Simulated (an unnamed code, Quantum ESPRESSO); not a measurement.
# blue phosphorene, 1 layer, rectangular cell: the energy at a withheld member of a series

Method. Quantum ESPRESSO 7.5, PBE, GBRV ultrasoft. Cell and atoms are first relaxed; each strained cell is then held, the other axis too, and the atoms relax in it. A periodic run with 15 Å of vacuum in the starting cell gives the vacuum levels, and bands follow along a path. The series steps strain along the second axis. Energies count from the lowest.

| strain along the second axis | energy (eV) |
| --- | --- |
| -4 % | 0.0783 |
| -3 % | 0.0433 |
| -2 % | 0.0190 |
| -1 % | 0.0047 |
| 0 % | 0.0000 |
| 1 % | 0.0043 |
| 2 % | 0.0171 |
| 4 % | 0.0662 |

**Question.** What is the energy at 3 %?

**Worked estimate.** The rows at 2 % and 4 % give a slope of (0.0662 − (0.0171))/(4 − (2)) = 0.02455, so a straight line gives 0.0416 eV. A parabola through these and the row at 1 % gives 0.0377 eV.

**Check.** 0.0379 eV. The line misses by +0.0037 and the parabola by −0.0002 eV. The parabola does better.

Caveats: Semilocal gaps are too small; the 1×1 cell can't ripple over many cells under compression as a free sheet would. No spin-orbit coupling.

Wall times in the study that this comes from, which may hold more runs than are used here (PBE, P, 4 atoms), all on 4 MPI ranks of Intel Xeon Platinum 8375C at 2.90GHz (Ice Lake), shared host:

| program | run | k-mesh | cutoff | runs | wall time |
| --- | --- | --- | --- | --- | --- |
| Quantum ESPRESSO's pw.x | relaxation of atoms | 10×6×1 | 50 Ry | 9 | 27 to 92 s each |
| Quantum ESPRESSO's pw.x | SCF | 10×6×1 | 40 Ry | 9 | 15 to 17 s each |
| Quantum ESPRESSO's pp.x | post-processing | – | – | 9 | 1.2 to 1.3 s each |
| Quantum ESPRESSO's pw.x | bands at fixed density | – | 40 Ry | 9 | 34 to 37 s each |

Each time is that of one step. Some steps read the files of earlier runs, which need not all be listed here.
